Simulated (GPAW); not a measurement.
## Settings that the conductance of a Mn chain with one N atom in line needs

Aim: the cheapest settings that leave the conductance of a Mn chain with one N atom in line unchanged.

Calculated with GPAW 26.7.0; GPAW LCAO, PAW setups; Landauer transmission from Green's functions with principal layers (ASE), zero bias.

## (1) Set-up

The cell holds 13 atoms: 12 Mn and 1 N. Its edges and angles: a = 9.000 Å, b = 9.000 Å, c = 31.052 Å, α = 90.0°, β = 90.0°, γ = 90.0°. Regions: left lead, 6 atoms (6 Mn); channel, 1 atom (1 N); right lead, 6 atoms (6 Mn). Vacuum lies along a and b. The structure is stacked along c, and the current runs across the ab planes.

## (2) The reference run

All settings start at ordinary values; they are then varied in turn, with meshes following the cell where its length changes.

File run.py:

```python
import json
import numpy as np
from ase import Atoms
from ase.transport.calculators import TransportCalculator
from gpaw import GPAW, FermiDirac
from gpaw.lcao.tools import get_lcao_hamiltonian
from scipy.linalg import eigh

# The junction with lead layers at both ends, along the third cell vector
device = Atoms(
    ['Mn', 'Mn', 'Mn', 'Mn', 'Mn', 'Mn', 'N', 'Mn', 'Mn', 'Mn', 'Mn', 'Mn', 'Mn'],
    positions=[
        [4.50000, 4.50000, 1.25000],
        [4.50000, 4.50000, 3.75000],
        [4.50000, 4.50000, 6.25000],
        [4.50000, 4.50000, 8.75000],
        [4.50000, 4.50000, 11.25000],
        [4.50000, 4.50000, 13.75000],
        [4.50000, 4.50000, 15.52590],
        [4.50000, 4.50000, 17.30180],
        [4.50000, 4.50000, 19.80180],
        [4.50000, 4.50000, 22.30180],
        [4.50000, 4.50000, 24.80180],
        [4.50000, 4.50000, 27.30180],
        [4.50000, 4.50000, 29.80180]],
    cell=[[9.0, 0.0, 0.0], [0.0, 9.0, 0.0], [0.0, 0.0, 31.0518]],
    pbc=True,
    magmoms=[4.0, 4.0, 4.0, 4.0, 4.0, 4.0, 0.0, 4.0, 4.0, 4.0, 4.0, 4.0, 4.0])

# One principal layer of the lead: the first 4 atoms of the device
lead = Atoms(
    ['Mn', 'Mn', 'Mn', 'Mn'],
    positions=[
        [4.50000, 4.50000, 1.25000],
        [4.50000, 4.50000, 3.75000],
        [4.50000, 4.50000, 6.25000],
        [4.50000, 4.50000, 8.75000]],
    cell=[[9.0, 0.0, 0.0], [0.0, 9.0, 0.0], [0.0, 0.0, 10.0]],
    pbc=True,
    magmoms=[4.0, 4.0, 4.0, 4.0])

settings = dict(mode='lcao', basis='szp(dzp)', xc='PBE', h=0.18,
                occupations=FermiDirac(0.1), maxiter=250,
                mixer=dict(beta=0.05, nmaxold=8, weight=100.0),
                convergence=dict(density=0.0001))
energies = np.arange(-2, 2 + 1e-9, 0.05)
eta = 0.0001
n1, n2 = 1, 1
# k and -k transmit alike, so half of the mesh across the current serves
mesh = [(i, j) for i in range(n1) for j in range(n2) if (i, j) <= (-i % n1, -j % n2)]
weights = np.array([1 if (i, j) == (-i % n1, -j % n2) else 2 for i, j in mesh]) / (n1 * n2)

# [... helper functions left out ...]
fermi_lead = ground_state(lead, (1, 1, 11), 'lead.txt')
fermi_device = ground_state(device, (1, 1, 3), 'device.txt')
# [... loop over the mesh left out, but for ...]
        # Shift the lead onto the potential of the device's first layer
        shift = ((H[:, 0, 0] - H0[:, 0, 0]) / S0[0, 0]).real.mean()
# [...]
kT = 8.617333e-5 * 300
bias = [0.1, 0.2, 0.5, 1.0, 1.5, 2.0]
# [... integrals and printing left out ...]
```

Command:

```
$ OMP_NUM_THREADS=1 OPENBLAS_NUM_THREADS=1 python run.py
```

Log:

```text
basis functions: device 201, principal layer 64
Fermi level: lead -1.8998 eV, device -2.1307 eV; lead shifted by -0.0085 eV
largest coupling past the next layer 2.49e-07 eV, largest misfit of the first layer 0.095 eV
  E-E_F (eV)   T up        T down      [channel counts left out]
    -2.000    6.6827e-01  1.2707e-01
    -1.950    5.0208e-01  1.2812e-01
    -1.900    3.5948e-01  1.2904e-01
    -1.850    1.9460e-01  1.2987e-01
    -1.800    1.3831e-01  1.3063e-01
    -1.750    1.2735e-01  1.3134e-01
    -1.700    1.7244e-01  1.3200e-01
    -1.650    2.2675e-01  1.3260e-01
    -1.600    2.9002e-01  1.3312e-01
    -1.550    3.6077e-01  1.3353e-01
    -1.500    4.3658e-01  1.3380e-01
    -1.450    5.1447e-01  1.3390e-01
    -1.400    5.9138e-01  1.3379e-01
    -1.350    6.6455e-01  1.3345e-01
    -1.300    7.3181e-01  1.3282e-01
    -1.250    7.9174e-01  1.3189e-01
[...]
1.650    6.9635e-01  9.9742e-01
     1.700    7.0545e-01  9.9130e-01
     1.750    7.1425e-01  9.7395e-01
     1.800    7.2274e-01  9.5278e-01
     1.850    7.3094e-01  9.3209e-01
     1.900    7.3880e-01  9.1352e-01
     1.950    7.4628e-01  8.9709e-01
     2.000    7.5332e-01  8.8191e-01
conductance at 300 K: 0.5266 G0 a cell; thermopower -24.52 uV/K
current from the zero-bias T(E) at 0.1 V: 4.3282 uA
current from the zero-bias T(E) at 0.2 V: 9.9756 uA
current from the zero-bias T(E) at 0.5 V: 31.313 uA
current from the zero-bias T(E) at 1.0 V: 68.209 uA
current from the zero-bias T(E) at 1.5 V: 109.94 uA
current from the zero-bias T(E) at 2.0 V: 150.12 uA
```

The job ended after 4.3 min (1 thread of Arm Neoverse V1, shared host; peak memory 2 GiB).

This step gave:

| Property | Result |
| --- | --- |
| conductance | 0.5266 G₀ |
| largest coupling past the next principal layer | 2.49e-7 eV |
| largest misfit of the first principal layer | 0.09524 eV |
| shift that aligns the lead | -0.008542 eV |
| basis functions of the junction | 201 |
| basis functions of a principal layer | 64 |
| transmission at the Fermi level, spin up | 0.7739 |
| transmission at the Fermi level, spin down | 0.1051 |

Each spin. The transmission, zone mean by energy, zero at the Fermi level:

| energy (eV) | T, spin up | T, spin down |
| --- | --- | --- |
| -2.00 | 0.668 | 0.127 |
| -1.90 | 0.359 | 0.129 |
| -1.80 | 0.138 | 0.131 |
| -1.70 | 0.172 | 0.132 |
| -1.55 | 0.361 | 0.134 |
| -1.45 | 0.514 | 0.134 |
| -1.35 | 0.665 | 0.133 |
| -1.25 | 0.792 | 0.132 |
| -1.15 | 0.887 | 0.129 |
| -1.05 | 0.951 | 0.125 |
| -0.90 | 0.995 | 0.116 |
| -0.85 | 0.999 | 0.112 |
| -0.80 | 0.998 | 0.108 |
| -0.70 | 0.986 | 0.0990 |
| -0.60 | 0.964 | 0.0896 |
| -0.50 | 0.935 | 0.0796 |
| -0.40 | 0.902 | 0.0695 |
| -0.25 | 0.852 | 0.0539 |
| -0.15 | 0.819 | 0.175 |
| -0.05 | 0.788 | 0.272 |
| 0.00 | 0.774 | 0.105 |
| 0.05 | 0.760 | 0.183 |
| 0.15 | 0.756 | 2.07 |
| 0.25 | 0.821 | 1.90 |
| 0.40 | 0.878 | 1.98 |
| 0.50 | 0.902 | 2.13 |
| 0.60 | 0.917 | 2.28 |
| 0.70 | 0.924 | 2.47 |
| 0.80 | 0.919 | 2.62 |
| 0.90 | 0.899 | 2.87 |
| 1.05 | 0.826 | 1.00 |
| 1.15 | 0.737 | 1.03 |
| 1.25 | 0.602 | 1.04 |
| 1.35 | 0.631 | 1.05 |
| 1.45 | 0.655 | 0.869 |
| 1.55 | 0.677 | 0.0759 |
| 1.70 | 0.705 | 0.991 |
| 1.80 | 0.723 | 0.953 |
| 1.90 | 0.739 | 0.914 |
| 2.00 | 0.753 | 0.882 |

Not self-consistent under bias; the bias window is split evenly. Table of current through one cell, from the zero-bias transmission by bias:

| bias (V) | current through one cell, from the zero-bias transmission (μA) |
| --- | --- |
| 0.100 | 4.33 |
| 0.200 | 9.98 |
| 0.500 | 31.3 |
| 1.000 | 68.2 |
| 1.500 | 110 |
| 2.000 | 150 |

Site moment by atom:

```csv
atom,site moment (μB)
Mn1,4.14
Mn2,4.13
Mn3,4.14
Mn4,4.15
Mn5,4.24
Mn6,4.05
N7,-0.03
Mn8,4.05
Mn9,4.24
Mn10,4.15
Mn11,4.14
Mn12,4.13
Mn13,4.14
```

Couplings past the next layer reach 2.5e-7 eV, small enough to drop; the matrix elements of the cell's first layer differ from the bulk lead's by up to 0.095 eV. That layer keeps its own values in the calculation, and only beyond it is the lead taken as perfect. The Fermi levels of lead and junction count from different zeros of potential, one for each periodic cell; with both set to zero, the small remaining shift is what aligns them. By hand: G = 0.5266 × 77.48 μS = 40.8 μS, a resistance of 24.5 kΩ; at 0.1 V a linear junction would pass 4.08 μA, and the integral over the bias window gives 4.33 μA.

## (3) Varying the periods in a principal layer

A principal layer must be long enough that orbitals couple only to the neighbouring layers.

Edit run.py of step 2 so:

```diff
@@ -29,13 +29,11 @@
 
-# One principal layer of the lead: the first 4 atoms of the device
+# One principal layer of the lead: the first 2 atoms of the device
 lead = Atoms(
-    ['Mn', 'Mn', 'Mn', 'Mn'],
+    ['Mn', 'Mn'],
     positions=[
         [4.50000, 4.50000, 1.25000],
-        [4.50000, 4.50000, 3.75000],
-        [4.50000, 4.50000, 6.25000],
-        [4.50000, 4.50000, 8.75000]],
-    cell=[[9.0, 0.0, 0.0], [0.0, 9.0, 0.0], [0.0, 0.0, 10.0]],
+        [4.50000, 4.50000, 3.75000]],
+    cell=[[9.0, 0.0, 0.0], [0.0, 9.0, 0.0], [0.0, 0.0, 5.0]],
     pbc=True,
-    magmoms=[4.0, 4.0, 4.0, 4.0])
+    magmoms=[4.0, 4.0])
 
@@ -53,3 +51,3 @@
 # [... helper functions left out ...]
-fermi_lead = ground_state(lead, (1, 1, 11), 'lead.txt')
+fermi_lead = ground_state(lead, (1, 1, 22), 'lead.txt')
 fermi_device = ground_state(device, (1, 1, 3), 'device.txt')
```

Log:

```text
basis functions: device 201, principal layer 32
Fermi level: lead -1.8999 eV, device -2.1307 eV; lead shifted by -0.0085 eV
largest coupling past the next layer 2.11e-01 eV, largest misfit of the first layer 0.035 eV
  E-E_F (eV)   T up        T down      [channel counts left out]
    -2.000    6.9703e-01  1.5211e-01
    -1.950    5.3064e-01  1.5338e-01
    -1.900    3.9984e-01  1.5460e-01
    -1.850    7.5680e-02  1.5576e-01
    -1.800    1.6130e-01  1.5684e-01
    -1.750    1.4182e-01  1.5773e-01
    -1.700    1.8379e-01  1.5822e-01
    -1.650    2.3517e-01  1.5785e-01
    -1.600    2.9611e-01  1.5542e-01
    -1.550    3.6572e-01  1.4597e-01
    -1.500    4.4212e-01  6.3768e-02
    -1.450    5.2260e-01  1.3067e-01
    -1.400    6.0393e-01  1.8057e-01
    -1.350    6.8275e-01  1.7861e-01
    -1.300    7.5604e-01  1.7612e-01
    -1.250    8.2140e-01  1.7341e-01
[...]
1.650    7.6359e-01  1.1459e-06
     1.700    7.7585e-01  2.0319e-06
     1.750    7.8438e-01  1.1784e-05
     1.800    7.8799e-01  4.2589e-07
     1.850    7.8492e-01  1.5543e-07
     1.900    7.7224e-01  1.2833e-07
     1.950    7.4435e-01  3.1297e-07
     2.000    6.8847e-01  1.4539e-06
conductance at 300 K: 0.18673 G0 a cell; thermopower -0.402 uV/K
current from the zero-bias T(E) at 0.1 V: 1.5433 uA
current from the zero-bias T(E) at 0.2 V: 3.8931 uA
current from the zero-bias T(E) at 0.5 V: 18.427 uA
current from the zero-bias T(E) at 1.0 V: 49.984 uA
current from the zero-bias T(E) at 1.5 V: 84.535 uA
current from the zero-bias T(E) at 2.0 V: 120.8 uA
```

Run time: 4 min. Hardware: 1 thread; peak memory 1.9 GiB.

This step gave:

```yaml
conductance: 0.1867 G₀
largest_coupling_past_the_next_principal_layer: 0.2107 eV
largest_misfit_of_the_first_principal_layer: 0.03523 eV
shift_that_aligns_the_lead: -0.008530 eV
basis_functions_of_a_principal_layer: 32
transmission_at_the_fermi_level_spin_up: 2.81e-7
transmission_at_the_fermi_level_spin_down: 0.4442
```

Each spin. The transmission, zone mean by energy, zero at the Fermi level:

```
energy (eV)  T, spin up  T, spin down
     -2.000       0.697         0.152
     -1.800       0.161         0.157
     -1.600       0.296         0.155
     -1.400       0.604         0.181
     -1.200       0.877         0.170
     -1.000       1.000         0.152
     -0.900        1.01         0.139
     -0.800        1.00         0.125
     -0.600       0.964        0.0951
     -0.400       0.954        0.0674
     -0.200       0.968        0.0424
      0.000      2.8e-7         0.444
      0.200      0.0735          2.12
      0.400       0.226          1.66
      0.450       0.253          2.45
      0.600       0.323          2.04
      0.800       0.407          2.61
      0.900       0.497          2.86
      1.000       0.572         0.955
      1.200       0.655         0.932
      1.400       0.702         0.944
      1.600       0.748         0.988
      1.800       0.788        4.3e-7
      2.000       0.688        1.5e-6
```

Not self-consistent under bias; the bias window is split evenly. Table of current through one cell, from the zero-bias transmission by bias:

```csv
bias (V),"current through one cell, from the zero-bias transmission (μA)"
0.100,1.54
0.200,3.89
0.500,18.4
1.000,50.0
1.500,84.5
2.000,121
```

The conductance, 0.187 G₀, lies 65 % below that of the base run. At -0.15 eV T drops to or jumps from 0.0216 where the lead's channel count changes: a band edge of the lead lies in the thermal window, and enters the average. Couplings past the next layer reach 0.21 eV, too large to drop without error; the matrix elements of the cell's first layer differ from the bulk lead's by up to 0.035 eV. That layer keeps its own values in the calculation, and only beyond it is the lead taken as perfect.

## (4) Periods in a principal layer

Edit run.py of step 3 so:

```diff
@@ -29,11 +29,12 @@
 
-# One principal layer of the lead: the first 2 atoms of the device
+# One principal layer of the lead: the first 3 atoms of the device
 lead = Atoms(
-    ['Mn', 'Mn'],
+    ['Mn', 'Mn', 'Mn'],
     positions=[
         [4.50000, 4.50000, 1.25000],
-        [4.50000, 4.50000, 3.75000]],
-    cell=[[9.0, 0.0, 0.0], [0.0, 9.0, 0.0], [0.0, 0.0, 5.0]],
+        [4.50000, 4.50000, 3.75000],
+        [4.50000, 4.50000, 6.25000]],
+    cell=[[9.0, 0.0, 0.0], [0.0, 9.0, 0.0], [0.0, 0.0, 7.5]],
     pbc=True,
-    magmoms=[4.0, 4.0])
+    magmoms=[4.0, 4.0, 4.0])
 
@@ -51,3 +52,3 @@
 # [... helper functions left out ...]
-fermi_lead = ground_state(lead, (1, 1, 22), 'lead.txt')
+fermi_lead = ground_state(lead, (1, 1, 15), 'lead.txt')
 fermi_device = ground_state(device, (1, 1, 3), 'device.txt')
```

Log:

```text
basis functions: device 201, principal layer 48
Fermi level: lead -1.9001 eV, device -2.1307 eV; lead shifted by -0.0079 eV
largest coupling past the next layer 8.48e-03 eV, largest misfit of the first layer 0.033 eV
  E-E_F (eV)   T up        T down      [channel counts left out]
    -2.000    6.6848e-01  1.2715e-01
    -1.950    5.0214e-01  1.2818e-01
    -1.900    3.5944e-01  1.2908e-01
    -1.850    1.9493e-01  1.2989e-01
    -1.800    1.3875e-01  1.3063e-01
    -1.750    1.2816e-01  1.3131e-01
    -1.700    1.7363e-01  1.3193e-01
    -1.650    2.2849e-01  1.3248e-01
    -1.600    2.9270e-01  1.3295e-01
    -1.550    3.6558e-01  1.3330e-01
    -1.500    4.5333e-01  1.3351e-01
    -1.450    5.0230e-01  1.3353e-01
    -1.400    5.8713e-01  1.3334e-01
    -1.350    6.6227e-01  1.3291e-01
    -1.300    7.3056e-01  1.3219e-01
    -1.250    7.9114e-01  1.3117e-01
[...]
1.650    6.9677e-01  9.9740e-01
     1.700    7.0592e-01  9.9167e-01
     1.750    7.1473e-01  9.7459e-01
     1.800    7.2323e-01  9.5336e-01
     1.850    7.3139e-01  9.3219e-01
     1.900    7.3919e-01  9.1273e-01
     1.950    7.4658e-01  8.9506e-01
     2.000    7.5349e-01  8.7832e-01
conductance at 300 K: 0.52429 G0 a cell; thermopower -27.57 uV/K
current from the zero-bias T(E) at 0.1 V: 4.2993 uA
current from the zero-bias T(E) at 0.2 V: 9.8899 uA
current from the zero-bias T(E) at 0.5 V: 31.234 uA
current from the zero-bias T(E) at 1.0 V: 68.204 uA
current from the zero-bias T(E) at 1.5 V: 109.92 uA
current from the zero-bias T(E) at 2.0 V: 150.08 uA
```

Run time: 4.1 min. Hardware: 1 thread; peak memory 1.9 GiB.

This step gave:

* conductance: 0.5243 G₀
* largest coupling past the next principal layer: 0.008475 eV
* largest misfit of the first principal layer: 0.03337 eV
* shift that aligns the lead: -0.007927 eV
* basis functions of a principal layer: 48
* transmission at the Fermi level, spin up: 0.7741
* transmission at the Fermi level, spin down: 0.1216

Each spin. Table of transmission, zone mean by energy, zero at the Fermi level:

```
energy (eV)  T, spin up  T, spin down
      -2.00       0.668         0.127
      -1.85       0.195         0.130
      -1.70       0.174         0.132
      -1.60       0.293         0.133
      -1.45       0.502         0.134
      -1.30       0.731         0.132
      -1.15       0.887         0.128
      -1.05       0.951         0.124
      -0.90       0.995         0.114
      -0.85       0.999         0.111
      -0.75       0.994         0.103
      -0.60       0.963        0.0889
      -0.50       0.934        0.0793
      -0.35       0.885        0.0650
      -0.20       0.835        0.0875
      -0.05       0.789         0.211
       0.00       0.774         0.122
       0.05       0.760         0.200
       0.20       0.794          2.01
       0.35       0.864          1.92
       0.50       0.904          2.13
       0.60       0.919          2.28
       0.70       0.926          2.46
       0.75       0.925          2.55
       0.90       0.900          2.87
       1.05       0.823          1.00
       1.15       0.821          1.03
       1.30       0.618          1.20
       1.45       0.656         0.871
       1.60       0.687         0.995
       1.70       0.706         0.992
       1.85       0.731         0.932
       2.00       0.753         0.878
```

Not self-consistent under bias; the bias window is split evenly. Table of current through one cell, from the zero-bias transmission by bias:

```
bias (V)  current through one cell, from the zero-bias transmission (μA)
   0.100                                                            4.30
   0.200                                                            9.89
   0.500                                                            31.2
   1.000                                                            68.2
   1.500                                                             110
   2.000                                                             150
```

The conductance, 0.524 G₀, lies 0.4 % below that of the base run. Couplings past the next layer reach 0.0085 eV, small for the conductance, though enough to leave ripples in T(E); the matrix elements of the cell's first layer differ from the bulk lead's by up to 0.033 eV. That layer keeps its own values in the calculation, and only beyond it is the lead taken as perfect.

## (5) Periods in a principal layer

Edit run.py of step 4 so:

```diff
@@ -29,5 +29,5 @@
 
-# One principal layer of the lead: the first 3 atoms of the device
+# One principal layer of the lead: the first 5 atoms of the device
 lead = Atoms(
-    ['Mn', 'Mn', 'Mn'],
+    ['Mn', 'Mn', 'Mn', 'Mn', 'Mn'],
     positions=[
@@ -35,6 +35,8 @@
         [4.50000, 4.50000, 3.75000],
-        [4.50000, 4.50000, 6.25000]],
-    cell=[[9.0, 0.0, 0.0], [0.0, 9.0, 0.0], [0.0, 0.0, 7.5]],
+        [4.50000, 4.50000, 6.25000],
+        [4.50000, 4.50000, 8.75000],
+        [4.50000, 4.50000, 11.25000]],
+    cell=[[9.0, 0.0, 0.0], [0.0, 9.0, 0.0], [0.0, 0.0, 12.5]],
     pbc=True,
-    magmoms=[4.0, 4.0, 4.0])
+    magmoms=[4.0, 4.0, 4.0, 4.0, 4.0])
 
@@ -52,3 +54,3 @@
 # [... helper functions left out ...]
-fermi_lead = ground_state(lead, (1, 1, 15), 'lead.txt')
+fermi_lead = ground_state(lead, (1, 1, 9), 'lead.txt')
 fermi_device = ground_state(device, (1, 1, 3), 'device.txt')
```

Log:

```text
basis functions: device 201, principal layer 80
Fermi level: lead -1.9001 eV, device -2.1307 eV; lead shifted by -0.0079 eV
largest coupling past the next layer 1.40e-10 eV, largest misfit of the first layer 0.375 eV
  E-E_F (eV)   T up        T down      [channel counts left out]
    -2.000    6.7750e-01  1.2699e-01
    -1.950    5.0171e-01  1.2807e-01
    -1.900    3.5969e-01  1.2902e-01
[...]
1.950    7.4666e-01  8.9649e-01
     2.000    7.5365e-01  8.8079e-01
conductance at 300 K: 0.52625 G0 a cell; thermopower -24.53 uV/K
current from the zero-bias T(E) at 0.1 V: 4.3247 uA
current from the zero-bias T(E) at 0.2 V: 9.9656 uA
current from the zero-bias T(E) at 0.5 V: 31.293 uA
current from the zero-bias T(E) at 1.0 V: 68.193 uA
current from the zero-bias T(E) at 1.5 V: 109.92 uA
current from the zero-bias T(E) at 2.0 V: 150.1 uA
```

Run time: 4.5 min. Hardware: 1 thread; peak memory 2 GiB.

The conductance equals that of the base run to 0.2 %. Couplings past the next layer reach 1.4e-10 eV, small enough to drop; the matrix elements of the cell's first layer differ from the bulk lead's by up to 0.38 eV. That layer keeps its own values in the calculation, and only beyond it is the lead taken as perfect.

## (6) Convergence in the periods in a principal layer

The runs and the base run on one axis.

This step: convergence of the conductance (GPAW 26.7.0).

Conductance against periods in a principal layer:

```
periods in a principal layer  conductance (G₀)
                        2.00             0.187
                        3.00             0.524
                        4.00             0.527
                        5.00             0.526
```

[end of part 1 of 4]

[Logs are printed without paths, hosts, clocks, repeated set-up lines and the standing remarks that a program may print on its own settings, such as how far it seeks lower states.]

[Hosts, paths, dates, database ids (printed as entryN), source tags and the programs' standing remarks are cut or masked in the printed files.]
